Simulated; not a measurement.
# A ladder of settings on generalised stacking fault on (112) of a Nb-Li solid solution (54 atoms), part 3 of 3

One fixed geometry of generalised stacking fault on (112) of a Nb-Li solid solution (54 atoms) is solved on a ladder of settings. A setting counts as converged where the r.m.s. difference of forces stays under 1 % of the r.m.s. force.

Kohn-Sham DFT, PBE, PAW (set soft_2), plane waves.

The cell: 30 Nb and 24 Li. The cell is under 6 Å thick along one periodic direction. The host structure and its lattice constant were typed by rule, without a check against the phase diagram.

So far. Step 10 (Cutoff 200 eV): Forces differ from the reference by 103 meV/Å r.m.s., 20 % of their size, far over a tolerance of 1 %; the energy by +1388 meV/atom and the pressure by +1.9 GPa. The setting is coarser than the default on purpose. Step 11 (A changed input): The fault in the input: a truncated density matrix for a cell without a gap (support_functions.accuracy = "low", support_functions.density_matrix.truncated = {} and scf.mixing.beta = 0.2). The fix is to keep the full density matrix.

### Step 13. What the reference run shows

The comparisons rest on this run, so its electronic structure is set out here.

Length of the force by element:

```tsv
element	coordination	atoms	mean length of the force (eV/Å)	spread	least	most
Li	all	24	0.200	0.0919	0.0801	0.417
Nb	all	30	0.921	0.783	0.0953	2.52
```

States in the cell by windows of 1 eV, zero at the Fermi level; the larger projections on atomic orbitals stand beside the total:

```tsv
from (eV)	to (eV)	total	Nb d	Nb s	Li s
-14	-6	0.0	0.0	0.0	0.0
-6	-5	0.2	0.0	0.2	0.0
-5	-4	3.5	0.1	2.7	0.6
-4	-3	9.6	1.3	5.9	2.1
-3	-2	34.1	21.0	8.3	4.2
-2	-1	56.5	46.5	4.3	4.5
-1	0	69.5	59.4	3.2	3.8
0	1	53.1	42.1	3.0	3.0
```

The curve was stored every 0.10 eV, coarse against its broadening of 0.08 eV, so these counts are rough.

The stored curve holds about 173 of the 462 electrons; the rest, give or take the few that broadening carries across the Fermi level, lie in deeper levels below its range.

The levels nearest the highest filled one (over half full), pooled over k-points and spins:

```tsv
level less the highest filled one (eV)	occupation
-0.0245	1.27
-0.0186	1.21
-0.0078	1.10
-0.0078	1.10
-0.0042	1.07
0	1.02
0.0053	0.973
0.0145	0.884
0.0175	0.856
0.0313	0.731
0.033	0.717
0.035	0.699
```

Valence density in the ca plane at fractional y = 0.000, with atoms of Nb and Li within 0.2 Å of it. It is the smooth field of the valence electrons, not physical close to the nuclei.

Ten even steps from '0' (0.0 e/Å³) to '9' (7.1 e/Å³), each cell a mean:
```
00593000000000000343100000100000000000026663
00362000001100000011000005810000000000013541
00000000035520000000000004710000011000001110
00000000156641000000000000100000354200000000
00000000146641000111000000000001566410000000
00000000014420001454100000000001566410001100
00000000000100002666300000000000244200013531
00010000000000001576300001100000011000026762
00593000000000000243100024530000000000026663
00372000001100000010000036661000000000013541
00000000035520000000000036662000011000001110
00000000146641000000000013431000254200000000
00000000146641000111000000100001566410000000
00000000014420001454100000000001466410001110
00000000000100002666300000000000244200013531
00010000000000002666300000000000011000026663
00593000000000000343100000100000000000026663
00362000000000000011000005920000000000013541
00000000001100000000000004720000011000000110
00000000007710000000000000100000354200000000
00000000005610000111000000000001566410000000
00000000000000001354100000000001466410000100
00000000000000002666300000000000244200013431
00010000000000002666300000000000011000026662
```
Columns run along c (16.0 Å, from fractional 0.29 to 0.92 of the cell), rows up along a (8.8 Å). Atoms in or near the plane, at fractional coordinates: Li at (0.33, 0.62), Li at (0.33, 0.29), Li at (0.33, 0.95), Nb at (0.44, 0.83), Nb at (0.44, 0.49), Li at (0.44, 0.16), Nb at (0.55, 0.70), Nb at (0.55, 0.37), Nb at (0.55, 0.03), Nb at (0.66, 0.57), Li at (0.66, 0.24), Li at (0.66, 0.91), Nb at (0.77, 0.78), Nb at (0.77, 0.45) and more.

ELF in the ca plane at fractional y = 0.000, with atoms of Nb and Li within 0.2 Å of it. It is the smooth field of the valence electrons, not physical close to the nuclei.

Ten even steps from '0' (0.27 × 1e-1) to '9' (9.83 × 1e-1), each cell a mean:
```
01344200014664211344029950221112233247763111
10243015301444333344108930211455223323431120
80143049920322222123201101214777512432223441
81144038710112564112431123215734722332222453
20255101101115777412454444214745732224431244
02455310023116625621343344312577522257763134
23444322233215646621210013432233222266265123
11233321234212677412103401443322342156366222
41123100013421233223119940343222233126774223
75112005402443323345108930222344212212432223
57212039920332222345301201214777512332223323
57312028710212454223420012215734722332223322
75113201101115767412332234214745732224431232
31124421123126626621332234312577522257763244
21244321234225646622210013421233222366365236
22343111113323677412103401442111232266366235
31132135422332232123119940354212342136774232
74121267763344211234108940342000243213432231
66222473474355322355301200330132024322222341
57322475573243100256520002320598113322223442
75233257751120242036653234420498112114532233
42133123321210697025542124431021022147774123
11134311112420597014300002443101342266266213
11244432235651010034104500343223453266366112
```
Columns run along c (16.0 Å, from fractional 0.00 to 0.64 of the cell), rows up along a (8.8 Å). Atoms in or near the plane, at fractional coordinates: Li at (0.11, 0.87), Li at (0.11, 0.54), Nb at (0.11, 0.21), Nb at (0.22, 0.75), Nb at (0.22, 0.41), Li at (0.22, 0.08), Li at (0.33, 0.62), Li at (0.33, 0.29), Li at (0.33, 0.95), Nb at (0.44, 0.83), Nb at (0.44, 0.49), Li at (0.44, 0.16), Nb at (0.55, 0.70), Nb at (0.55, 0.37) and more.

Within 0.4 eV of the Fermi level the largest share is Nb d (87 % of the projected weight).

### Step 14. Local order

These statistics describe the geometry on which the runs were made.

Density 4.61 g/cm³, 19.72 Å³ an atom.

g(r), total and by pair (bins of 0.1 Å):

```tsv
r (Å)	total	Nb-Nb	Nb-Li	Li-Li
2.75	0.00	0.00	0.00	0.00
2.85	0.07	0.23	0.00	0.00
2.95	14.40	13.70	15.00	14.00
3.05	0.06	0.21	0.00	0.00
3.15	0.00	0.00	0.00	0.00
3.25	0.00	0.00	0.00	0.00
3.35	4.95	5.29	4.13	6.46
3.45	2.63	2.89	2.61	2.26
3.55	0.05	0.15	0.00	0.00
3.65	0.22	0.43	0.00	0.45
3.75	0.00	0.00	0.00	0.00
3.85	0.00	0.00	0.00	0.00
3.95	0.04	0.00	0.07	0.00
4.05	0.18	0.23	0.07	0.36
4.15	0.00	0.00	0.00	0.00
4.25	0.00	0.00	0.00	0.00
4.35	0.18	0.00	0.37	0.00
4.45	0.00	0.00	0.00	0.00
4.55	0.00	0.00	0.00	0.00
4.65	0.16	0.17	0.21	0.00
4.75	2.78	3.06	2.58	2.84
4.85	4.62	5.99	2.73	7.20
4.95	0.00	0.00	0.00	0.00
5.05	0.00	0.00	0.00	0.00
5.15	0.40	0.43	0.36	0.45
5.25	0.38	0.27	0.51	0.21
5.35	0.00	0.00	0.00	0.00
5.45	0.00	0.00	0.00	0.00
5.55	0.19	0.30	0.15	0.09
5.65	10.60	10.20	11.00	10.30
5.75	0.14	0.17	0.11	0.18
5.85	3.17	3.22	3.14	3.15
5.95	0.23	0.27	0.23	0.17
6.05	0.00	0.00	0.00	0.00
6.15	0.18	0.25	0.12	0.23
6.25	0.18	0.19	0.12	0.30
6.35	0.09	0.00	0.17	0.00
6.45	0.33	0.18	0.39	0.42
6.55	0.08	0.18	0.06	0.00
6.65	0.00	0.00	0.00	0.00
6.75	1.44	1.39	1.54	1.28
6.85	0.75	0.81	0.66	0.88
6.95	0.00	0.00	0.00	0.00
7.05	0.00	0.00	0.00	0.00
```

The surroundings of Nb23, which bears the longest force, nearest first, numbered as they follow in the input and with coordinates relative to it.

```tsv
atom	x	y	z	distance (Å)	Fx	Fy	Fz (eV/Å)
Nb23	0.00	0.00	0.00	0.00	1.71	0.08	1.85
Li20	-0.99	-2.36	-1.40	2.92	0.03	-0.08	0.14
Nb26	0.97	-2.38	1.39	2.93	0.20	0.00	0.24
Nb22	2.94	0.02	-0.02	2.94	-1.37	-0.02	1.53
Nb29	-0.99	0.01	2.77	2.94	0.72	0.02	-0.37
Li17	0.97	0.01	-2.78	2.95	0.21	0.02	0.01
Nb26	0.97	2.42	1.39	2.95	0.20	0.00	0.24
Li24	-2.96	0.01	-0.01	2.96	-0.03	0.01	0.23
Li20	-0.99	2.44	-1.40	2.98	0.03	-0.08	0.14
Li19	1.95	-2.39	-1.39	3.38	-0.20	0.00	0.05
Li27	-1.98	-2.37	1.39	3.39	0.32	-0.05	-0.12
Nb28	1.94	0.02	2.78	3.39	-0.27	-0.02	-0.93
Li19	1.95	2.42	-1.39	3.40	-0.20	0.00	0.05
Li27	-1.98	2.43	1.39	3.43	0.32	-0.05	-0.12
Li18	-1.98	0.02	-2.80	3.43	0.20	0.00	-0.08
```

### Step 15. Outcome

```
free energy per atom        : -2619.4855 eV/atom
density                     : 4.606 g/cm³
pressure                    : -10.47 GPa
r.m.s. force component      : 0.5269 eV/Å
wall time of the 9 DFT runs : 10 min
```

**Reading.** Tightening the reference moves its forces by 0.0069 % with a cutoff of 500 eV and 0.0018 % with the preset high at the same cutoff, within the tolerance. No finished run tests a denser k-mesh on its own, so convergence there is open, and in a cell without a clear gap sampling can be the largest error. Of the other numerical variants, support functions low (0.22 %) stays within 1 % of the reference; cutoff 200 eV (20 %) and Γ point alone (116 %) lie over 1 %. Among the changes of functional, dispersion, potentials or spin set against this reference, functional LDA moves the forces most, by 97 meV/Å r.m.s. (18 %). At 54 atoms the run with support functions low takes roughly 2.2 times the time of plane waves (whose run also made extra analyses, so the like-for-like ratio is larger), in 19 SCF cycles against 9. Differences between support functions and plane waves include what basis error the plane-wave run still has.

60 levels are partly filled, by over 2 % (on the run's k-points), as in a metal.

**Limits.** The geometry was built by rule, was displaced at random and isn't relaxed at this level: its force components are 0.53 eV/Å r.m.s. The pressure of -10 GPa means that a free cell would contract at this level.

Measured cost of this study's runs, whether or not they are used above (Li4Nb5, 54 atoms), all on 4 threads of Intel Xeon Platinum 8375C at 2.90GHz (Ice Lake), shared host:

| run | level | k-mesh | cutoff | runs | wall time |
| --- | --- | --- | --- | --- | --- |
| SCF and DOS | PBE | 2×4×1 | 420 eV | 2 | 57 to 63 s each |
| SCF and DOS | PBE | 2×4×1 | 500 eV | 1 | 64 s |
| SCF and DOS | RPBE | 2×4×1 | 420 eV | 1 | 59 s |
| SCF and DOS | r2SCAN | 2×4×1 | 500 eV | 1 | 2.7 min |
| SCF and DOS | LDA | 2×4×1 | 420 eV | 1 | 48 s |
| SCF and DOS (altered settings) | PBE | 1×1×1 | 420 eV | 1 | 7.3 s |
| SCF | PBE, low-accuracy support functions | 2×4×1 | 420 eV | 1 | 2.1 min |
| SCF and DOS (altered settings) | PBE | 2×4×1 | 200 eV | 1 | 21 s |

[Logs are printed without paths, hosts, clocks, repeated set-up lines and the standing remarks that a program may print on its own settings, such as how far it seeks lower states.]

[Hosts, paths, dates, database ids (printed as entryN), source tags and the programs' standing remarks are cut or masked in the printed files.]
